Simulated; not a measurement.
# SnS2 (1T monolayer): band gap by G0W0 on PBE, part 2 of 2

Wanted: the gap of SnS2 (1T monolayer) with a many-body correction, and the time that it takes.

PBE, then G0W0 on it, plane waves, PAW. Known limits of the many-body steps: finite bands, screening cutoff and k mesh; no spin-orbit coupling in G0W0; screening cutoff under 40 eV in some runs.

So far. Step 2 (Relaxation): The program's warnings for this run: band table not solved further. Step 3 (Bands along the symmetry lines): Over mesh and path the gap is 1.572 eV, from k = (0.150, 0.000, 0.000) to k = (0.500, 0.000, 0.000). The least direct gap found is 1.831 eV, at k = (0.500, 0.000, 0.000). On the 6×6×1 mesh alone the same run gives 1.576 eV, so that mesh misses an edge of PBE: 1.576 − 1.572 = +0.004 eV.

**4. One-shot GW**

G0W0 replaces the xc potential by a self-energy built once from the orbitals of the start. Levels are corrected in the window of bands that the input names, at points of the mesh.

This step: G0W0 on PBE, plane waves, PAW; PAW set soft_1.

Contents of input.yaml:

```yaml
crystal:
  lattice:
    - [3.6665370503, 0.0, 0.0]
    - [-1.8332685251, 3.1753142295, 0.0]
    - [0.0, 0.0, 29.1]
  atoms:
    - { symbol: Sn, position: [0.0, 0.0, 0.5] }
    - { symbol: S, position: [0.3333333333, 0.6666666667, 0.5509605656] }
    - { symbol: S, position: [0.6666666667, 0.3333333333, 0.4490394344] }
  periodic: [true, true, false]
kpoints:
  mp_grid: { grid: [6, 6, 1] }
hamiltonian:
  xc: pbe
  pseudopotentials: { kind: paw, paw: { folder: soft_1 } }
scf:
  occupations: { method: fixed }
  convergence: { dr2_threshold: 1.0e-10 }
gw:
  n_empty_bands: 450
  ecut_chi: 70.0
  qp_bands: [v2, c2]
  qp_kpoints: band_edges
  screening: { model: contour_deformation }
```

On the command line:

```console
dft run input.yaml --threads 3 --pin off --max-ram 92160MiB --backend cuda --events-out ev --progress --plain --runs-dir out --devices 1 --max-vram 13GiB
```

Numbers of over 12 decimals in the logs are rounded to 6 here.

Log:

```text
GPUs: using 1 of 1 available (devices: 1).
[...]
GPU FFT provider: cuFFT
GPU libraries: cuBLAS 13.8.2, cuFFT 12.4.0, cuSOLVER 12.3.4
Crystal: 3 atoms, lattice volume = 338.794 Å³
Basis set: ecut = 420 eV, 6577 PW (Γ)
Bands: 17, of which v1, the nominal top of the filled ones, is band 13 counted from 1 (12 counted from 0)
Symmetry: 12 space group operations
[...]
k-points: 7 of 36
[...]
GPU buffer pool allocated for 125000 grid points (all kernels)
[...]
SCF iter   1: F=—  HF=-7830.068439 eV  |F-HF|=—  |Δ(HF+E_count)|=         —  Δρ=1.82e-2  dr2=1.80e0  ethr=3.10e-3  ⟨swp⟩=7.9  Hψ=771  notcnv=0  defer=13
[...]
SCF iter  11: F=-7829.543262 eV  HF=-7829.543262 eV  |F-HF|=5.46e-11  |Δ(HF+E_count)|=  2.74e-10  Δρ=1.20e-7  dr2=5.97e-11  ethr=1.00e-12  ⟨swp⟩=16.9  Hψ=903  notcnv=0
SCF 1 converged in 11 iterations: F = -7829.543262 eV  dr2 = 5.97e-11
[...]
NSCF: frozen V_eff on 7 k-points
the band table was solved once the SCF had ended and its energy, with any forces and stress, was formed, with the checks that follow a solve (1104 applications of the Hamiltonian). They found nothing against the state; the energy, forces and stress were not computed again (output.eigenvalues in the input reference)
[...]
G₀W₀ screening: q 1/7
[... further progress lines ...]
SCF converged after 11 iterations
Free energy (F): -7829.543262 eV
[...]
Internal energy: -7829.543262 eV  (E = F + TS)
E sigma→0 (E₀):  -7829.543262 eV
Fermi energy:    -6.770367 eV
[...]
--- Band table (eV; the first three rows and the last of 7) ---
  k-point 0: bands = [... 9 lower, -7.2345, -7.2345, -6.8574, -6.8574, -4.3411, -2.9108, -1.3067, -1.3067]
  k-point 1: bands = [... 9 lower, -7.8803, -7.8320, -7.4902, -6.7704, -3.8202, -2.0745, -1.1090, -0.7319]
  k-point 2: bands = [... 9 lower, -8.7781, -8.6639, -7.2881, -6.9261, -4.6830, -1.8233, -0.5613, -0.1578]
  k-point 6: bands = [... 9 lower, -10.2948, -9.8864, -7.4118, -7.4118, -4.1043, -0.6364, -0.6364, 0.7778]
--- G₀W₀: contour deformation, 6 samples at zero and on the imaginary axis and 3 off it, 36 q-points, 450 empty bands' worth ---
  eigenvalues of the whole cell's RPA ε∞ on this k-mesh (on a slab, of 1 + 4πα/V) = 1.1576, 2.4722, 2.4722; static W/v taken at q = 0 is 0.591069
  gw.qp_kpoints: band_edges: 7 of 7 stored k-points solved, in 1 pass; an edge of the gap read off the rows below is read off those points alone
    ik  band        ε_KS         Σx   Σc(E_QP)       V_xc       Z   E_QP_lin       E_QP  E_QP is
     0    12     -6.8574   -18.2716     1.8323   -15.9131  0.7305    -7.3906    -7.3836  root
     0    13     -6.8574   -18.2716     1.8323   -15.9131  0.7305    -7.3906    -7.3836  root
     0    14     -4.3411   -11.2663    -3.0014   -15.0483  0.7745    -3.5499    -3.5605  root
     0    15     -2.9108    -7.9464    -3.6913   -12.3089  0.7840    -2.2311    -2.2397  root
     1    12     -7.4902   -17.4302     2.4317   -14.2977  0.7182    -8.2076    -8.1910  root
     1    13     -6.7704   -18.2135     1.8369   -15.8452  0.7315    -7.3084    -7.3017  root
     1    14     -3.8202   -11.7468    -3.2290   -15.8492  0.7544    -2.9284    -2.9468  root
     1    15     -2.0745    -7.8058    -3.7603   -12.2593  0.7752    -1.3723    -1.3813  root
     2    12     -7.2881   -17.8036     2.3381   -14.7898  0.7208    -7.9782    -7.9637  root
     2    13     -6.9261   -18.1496     1.9122   -15.6807  0.7288    -7.4908    -7.4829  root
     2    14     -4.6830   -10.6645    -3.0522   -14.5071  0.7639    -3.8809    -3.8927  root
     2    15     -1.8233    -7.7585    -3.8036   -12.2731  0.7784    -1.0995    -1.1122  root
     3    12     -7.2736   -17.8558     2.2966   -14.8904  0.7206    -7.9567    -7.9424  root
     3    13     -7.0254   -18.1382     1.9569   -15.6127  0.7272    -7.6027    -7.5939  root
     3    14     -5.1942   -10.5566    -2.8758   -14.1817  0.7670    -4.4356    -4.4449  root
     3    15     -1.9846    -7.5358    -3.7859   -12.0153  0.7694    -1.2883    -1.2909  root
     4    12     -7.5684   -17.4097     2.0741   -14.7292  0.7194    -8.1878    -8.1747  root
     4    13     -7.1048   -17.8279     2.1988   -14.9832  0.7254    -7.7626    -7.7507  root
     4    14     -3.8749   -11.7382    -3.2545   -15.8859  0.7483    -2.9613    -2.9818  root
     4    15     -1.1847    -7.7180    -4.0125   -12.5060  0.7936    -0.3877    -0.4093  root
     5    12     -7.6084   -17.4742     2.2104   -14.6307  0.7161    -8.2572    -8.2415  root
     5    13     -7.1243   -17.9491     2.2110   -15.0952  0.7234    -7.7792    -7.7671  root
     5    14     -4.3346   -11.2731    -3.0784   -15.1988  0.7543    -3.4718    -3.4873  root
     5    15     -1.0245    -7.7602    -3.9531   -12.4915  0.7769    -0.2298    -0.2464  root
     6    12     -7.4118   -17.7225     2.2853   -14.7857  0.7179    -8.0775    -8.0633  root
     6    13     -7.4118   -17.7225     2.2853   -14.7857  0.7179    -8.0775    -8.0633  root
     6    14     -4.1043   -11.1423    -3.2148   -15.2340  0.7501    -3.2086    -3.2273  root
     6    15     -0.6364    -7.7876    -4.0478   -12.6443  0.7710     0.1932     0.1725  root
```

Run time: 23 s. Hardware: 1 × NVIDIA H100 80GB HBM3 (shared by 6 runs) with 3 threads of AMD EPYC 7R13 (Zen 3), shared host; peak memory 1.8 GiB.

This step gave:

```yaml
bands_summed: 463
plane_waves_in_the_screening_matrix: 477
q_points_in_the_mesh: 36
g0w0_gap_over_the_corrected_points: 2.857 eV
k_of_the_valence_top: 0, 0.1667, 0
k_of_the_conduction_bottom: 0, -0.5, 0
starting_gap_on_the_mesh: 1.576 eV
z_at_the_valence_top: 0.7315
z_at_the_conduction_bottom: 0.7670
least_direct_g0w0_gap_over_the_corrected_points: 3.149 eV
```

Over all 7 irreducible mesh points the G0W0 gap is 2.857 eV, from k = (0.000, 0.167, 0.000) to k = (0.000, -0.500, 0.000). The PBE gap of this run on the mesh is 1.576 eV. The two states that bound the G0W0 gap lie that far apart at the start, so the correction of the gap is 2.857 − 1.576 = +1.281 eV.

Labels follow the order of the start: v1 is the top filled band, c1 the lowest empty one; levels that stay degenerate share a row, the window can cut a multiplet, doubted levels are not marked in this list, bands outside the window were not corrected, and the list may be a part of the corrected levels. Levels before and after the correction, in eV, zero at the valence-band top of each column:

|  | conduction bottom | valence top |
| --- | --- | --- |
| Kohn-Sham | 1.58 | 0.00 |
| G0W0 | 2.86 | 0.00 |

|  | level | occupation | energy (eV) |
| --- | --- | --- | --- |
| Kohn-Sham | (0 0.167 0) v2 | 2 | -0.720 |
| Kohn-Sham | (0 0.167 0) v1 | 2 | 0.000 |
| Kohn-Sham | (0 0.167 0) c1 | 0 | 2.950 |
| Kohn-Sham | (0 0.167 0) c2 | 0 | 4.696 |
| Kohn-Sham | (0 -0.5 0) v2 | 2 | -0.503 |
| Kohn-Sham | (0 -0.5 0) v1 | 2 | -0.255 |
| Kohn-Sham | (0 -0.5 0) c1 | 0 | 1.576 |
| Kohn-Sham | (0 -0.5 0) c2 | 0 | 4.786 |
| G0W0 | (0 0.167 0) v2 | 2 | -0.889 |
| G0W0 | (0 0.167 0) v1 | 2 | 0.000 |
| G0W0 | (0 0.167 0) c1 | 0 | 4.355 |
| G0W0 | (0 0.167 0) c2 | 0 | 5.920 |
| G0W0 | (0 -0.5 0) v2 | 2 | -0.641 |
| G0W0 | (0 -0.5 0) v1 | 2 | -0.292 |
| G0W0 | (0 -0.5 0) c1 | 0 | 2.857 |
| G0W0 | (0 -0.5 0) c2 | 0 | 6.011 |

The parts of the quasiparticle energy for the two states that bound the G0W0 gap, in eV on the run's own scale (QP = start + Σx + Σc − Vxc, with Σc at the quasiparticle energy):

| edge | k | band | start | Σx | Σc | Vxc | Z | QP |
| --- | --- | --- | --- | --- | --- | --- | --- | --- |
| valence top | (0.000, 0.167, 0.000) | 13 | −6.770 | −18.213 | 1.837 | −15.845 | 0.732 | −7.302 |
| conduction bottom | (0.000, -0.500, 0.000) | 14 | −5.194 | −10.557 | −2.876 | −14.182 | 0.767 | −4.445 |

**5. Spin-orbit coupling in PBE**

This run has two-component orbitals with spin-orbit coupling.

This step: DFT, PBE with spin-orbit coupling, plane waves, PAW; PAW set soft_1.

Contents of input.yaml:

```yaml
crystal:
  lattice:
    - [3.6665370503, 0.0, 0.0]
    - [-1.8332685251, 3.1753142295, 0.0]
    - [0.0, 0.0, 29.1]
  atoms:
    - { symbol: Sn, position: [0.0, 0.0, 0.5] }
    - { symbol: S, position: [0.3333333333, 0.6666666667, 0.5509605656] }
    - { symbol: S, position: [0.6666666667, 0.3333333333, 0.4490394344] }
  periodic: [true, true, false]
kpoints:
  mp_grid: { grid: [6, 6, 1] }
  band_path:
    path:
      - [0.0, 0.0, 0.0]
      - [0.5, 0.0, 0.0]
      - [0.3333333333, 0.3333333333, 0.0]
      - [0.15, 0.0, 0.0]
    npoints: 1
hamiltonian:
  xc: pbe
  pseudopotentials: { kind: paw_fr, paw: { folder: soft_1 } }
scf:
  occupations: { method: fixed }
  n_extra_bands: 10
magnetization:
  noncollinear: true
  spin_orbit: true
output:
  eigenvalues: true
  forces: true
  stress: true
```

Log:

```text
[...]
GPUs: using 1 of 1 available (devices: 1).
[...]
non-collinear run that drives no moment, with spin-orbit: no starting moment large enough to seed its density (crystal.atoms[].spin), no starting occupations that ask for one, no magnetisation constraint and no magnetic field, so the semilocal B_xc is pinned to zero
[...]
GPU FFT provider: cuFFT
GPU libraries: cuBLAS 13.8.2, cuFFT 12.4.0, cuSOLVER 12.3.4
Crystal: 3 atoms, lattice volume = 338.794 Å³
Basis set: ecut = 420 eV, 6577 PW (Γ), exchange–correlation on 50×50×400 points (8 copies of the dense FFT grid, shifted against one another)
Bands: 36, of which v1, the nominal top of the filled ones, is band 26 counted from 1 (25 counted from 0)
Symmetry: 12 space group operations + 12 with time reversal
[...]
k-points: 7 of 36
Projection manifold: j_resolved (fully-relativistic pseudo-atomic orbitals)
[...]
GPU buffer pool allocated for 125000 grid points (all kernels)
[...]
SCF iter   1: F=—  HF=-7832.208131 eV  |F-HF|=—  |Δ(HF+E_count)|=         —  Δρ=1.82e-2  dr2=1.78e0  dr2_m=0.00e0 (ungated)  ethr=3.10e-3  |M|=0.00e0 ∫|m|=0.00e0 μB  |m|>n=0.0e0 m-floor=0.0e0 τ_xc=0.0e0  β_m=0.30  ⟨swp⟩=8.1  Hψ=728  notcnv=0  defer=42
[...]
SCF iter   8: F=-7831.690045 eV  HF=-7831.690045 eV  |F-HF|=7.57e-8  |Δ(HF+E_count)|=   1.72e-6  Δρ=3.79e-6  dr2=7.92e-8  dr2_m=0.00e0 (ungated)  ethr=3.85e-10  |M|=0.00e0 ∫|m|=0.00e0 μB  |m|>n=0.0e0 m-floor=0.0e0 τ_xc=0.0e0  ⟨swp⟩=30.7  Hψ=1539  notcnv=0
SCF 1 converged in 8 iterations: F = -7831.690045 eV  dr2 = 7.92e-8
[...]
concurrent solve slots: 2 of 3 are kept, ahead of what memory takes: no pass of the eigensolver takes more rounds on 2
[...]
SCF converged after 8 iterations
Magnetization: |M| = 0.0000 μB,  M = (+0.0000, +0.0000, +0.0000) μB
Absolute magnetization: 0.0000 μB (∫|m|)
  site 0: m = (+0.0000, +0.0000, +0.0000) μB, |m| = 0.0000 μB  (R = 1.07 Å)
  site 1: m = (+0.0000, +0.0000, +0.0000) μB, |m| = 0.0000 μB  (R = 1.07 Å)
  site 2: m = (+0.0000, +0.0000, +0.0000) μB, |m| = 0.0000 μB  (R = 1.07 Å)
Free energy (F): -7831.690045 eV
[...]
Internal energy: -7831.690045 eV  (E = F + TS)
E sigma→0 (E₀):  -7831.690045 eV
Fermi energy:    -6.767970 eV
[...]
--- Forces (eV/Å), atoms counted from 1 ---
  atom   1  Sn    -0.00000000     0.00000000     0.00000000
  atom   2  S     -0.00000000     0.00000000     0.07074447
  atom   3  S      0.00000000    -0.00000000    -0.07074447
  max |Σ_I F_I| component: 2.78e-17 eV/Å
--- 2D stress c σ (N/m, compression-positive) ---
        1.005103      -0.000000       0.000000
        0.000000       1.005103       0.000000
        0.000000       0.000000       0.000000
  P = ½ c Tr σ = 1.0051 N/m
--- Band table (eV; the first three rows and the last of 7) ---
  k-point 0: bands = [... 22 lower, -6.8789, -6.8789, -6.8327, -6.8327, -4.3358, -4.3358, -2.9497, -2.9497, ... 6 higher]
  k-point 1: bands = [... 22 lower, -7.4856, -7.4856, -6.7680, -6.7680, -3.8177, -3.8177, -2.1183, -2.1183, ... 6 higher]
  k-point 2: bands = [... 22 lower, -7.2883, -7.2883, -6.9233, -6.9233, -4.6797, -4.6797, -1.8446, -1.8446, ... 6 higher]
  k-point 6: bands = [... 22 lower, -7.4162, -7.4162, -7.4055, -7.4055, -4.1000, -4.1000, -0.7568, -0.7568, ... 6 higher]
  ° read free of the cell's end (the report's vacuum.weakly_bound_levels)
```

It took 11 s on 1 × NVIDIA H100 80GB HBM3 (shared by 6 runs) with 3 threads; peak memory 0.99 GiB.

Numbers from this step:

```yaml
gap: 1.575 eV
valence_top_at: k = (0.150, 0.000, 0.000)
conduction_bottom_at: M
least_direct_gap: 1.833 eV
cell_height: 29.10 Å
thickness_between_outer_atoms: 2.966 Å
ionisation_potential_top_face: 6.763 eV
electron_affinity_top_face: 5.189 eV
```

Over mesh and listed points the gap is 1.575 eV, from k = (0.150, 0.000, 0.000) to k = (0.500, 0.000, 0.000). The least direct gap found is 1.833 eV, at k = (0.500, 0.000, 0.000). On the 6×6×1 mesh alone the same run gives 1.579 eV, so that mesh misses an edge of PBE+SOC: 1.579 − 1.575 = +0.004 eV. PBE+SOC against PBE: 1.575 − 1.572 = +0.003 eV, with the same mesh, set of files (read in its fully relativistic form for the spin-orbit run) and cutoff, and both edges at the same k points. The spin-orbit run sees mesh and listed points alone, so its gap is an upper bound: the coupling can move an edge off these points, and the change over the zone, its sign included where it is small, is not known.

**6. Side by side**

Each gap is the least one over the points named; times are wall times on shared hosts, not benchmarks. A G0W0 time includes the run's own self-consistent start. Runs with listed points see these and the mesh alone, so an edge that moves elsewhere is missed. Rows marked * are further runs, not shown as steps, whose inputs differ from the G0W0 step on the same start in the columns given; solver thresholds can differ too. Symmetry makes (0.500, 0.000, 0.000) and (0.000, -0.500, 0.000) one point.

| level | mesh | files, cutoff | bands summed, screening | points | gap (eV) | valence top | conduction bottom | least direct gap (eV) | time |
| --- | --- | --- | --- | --- | --- | --- | --- | --- | --- |
| PBE | 6×6×1 | soft_1 PAW, 420 eV | - | mesh and path | 1.572 | (0.150, 0.000, 0.000) | (0.500, 0.000, 0.000) | 1.831 | 9.3 s |
| PBE+SOC | 6×6×1 | soft_1 PAW, 420 eV | - | mesh and listed points | 1.575 | (0.150, 0.000, 0.000) | (0.500, 0.000, 0.000) | 1.833 | 11 s |
| G0W0@PBE* | 6×6×1 | soft_1 PAW, 420 eV | 193, 38 eV | all 7 irreducible mesh points | 2.864 | (0.000, 0.167, 0.000) | (0.000, -0.500, 0.000) | 3.173 | 16 s |
| G0W0@PBE | 6×6×1 | soft_1 PAW, 420 eV | 463, 70 eV | all 7 irreducible mesh points | 2.857 | (0.000, 0.167, 0.000) | (0.000, -0.500, 0.000) | 3.149 | 23 s |

**7. Summary of results**

| Item | Value |
| --- | --- |
| PBE gap over mesh and path | 1.572 eV, from k = (0.150, 0.000, 0.000) to k = (0.500, 0.000, 0.000) |
| G0W0@PBE gap over all 7 irreducible mesh points | 2.857 eV, from k = (0.000, 0.167, 0.000) to k = (0.000, -0.500, 0.000) |
| PBE+SOC gap over mesh and listed points | 1.575 eV |
| GW settings | 6×6×1 mesh, 450 empty bands, screening to 70 eV, PAW set soft_1 files |
| known limits | finite bands, screening cutoff and k mesh; no spin-orbit coupling in G0W0; screening cutoff under 40 eV in some runs |

**Reading.** Over all 7 irreducible mesh points the G0W0 gap is 2.857 eV, from k = (0.000, 0.167, 0.000) to k = (0.000, -0.500, 0.000). The PBE gap of this run on the mesh is 1.576 eV. The two states that bound the G0W0 gap lie that far apart at the start, so the correction of the gap is 2.857 − 1.576 = +1.281 eV. The valence state moves by −7.302 − (−6.770) = −0.532 eV and the conduction state by −4.445 − (−5.194) = +0.749 eV, on the run's own scale; with 193 bands the edge states move by −0.249 and +1.038 eV, so the split between the edges depends on the bands and cutoff. Over mesh and path, PBE puts the valence top at k = (0.150, 0.000, 0.000), where no G0W0 correction was computed. The G0W0 gap over the whole zone is therefore not known from this run; at its settings it can only be equal to or under the 2.857 eV found, and no correction is carried over from another point. For the start itself the gap is 1.572 eV over mesh and path and 1.576 eV on the mesh of the G0W0 run. From 193 bands and 38 eV to 463 bands and 70 eV the gap moves by 2.857 − 2.864 = −0.007 eV; bands and screening cutoff rise together, so their parts are not told apart. Two runs can't test a law of convergence, so the limit is not known. PBE+SOC against PBE: 1.575 − 1.572 = +0.003 eV, with the same mesh, set of files (read in its fully relativistic form for the spin-orbit run) and cutoff, and both edges at the same k points. The spin-orbit run sees mesh and listed points alone, so its gap is an upper bound: the coupling can move an edge off these points, and the change over the zone, its sign included where it is small, is not known. What spin-orbit coupling does to the G0W0 levels was not computed, so no sum with the G0W0 gap is formed. The G0W0 runs are scalar-relativistic. No pair of G0W0 runs that differ in the mesh alone is shown (6×6×1 is a supercell whose nearest images lie 22 Å apart), so the error from the mesh is not known here. G0W0 is shown with one set of atomic data (soft_1 PAW), so the error from the files is not known here. A screening cutoff under 40 eV is crude: G0W0@PBE with 193 bands at 38 eV.

[Paths, hosts, dates, memory and timing lines, banners, echoed tables and standing remarks are left out of the program output.]

[Logs are printed without paths, hosts, clocks, repeated set-up lines and the standing remarks that a program may print on its own settings, such as how far it seeks lower states.]

[Runs of the session that timed out or met a known fault of the program may be left out.]

[Cells called generated may have been cut or substituted from an entry of the Crystallography Open Database or the Materials Project.]

[Hosts, paths, dates, database ids (printed as entryN), source tags and the programs' standing remarks are cut or masked in the printed files.]
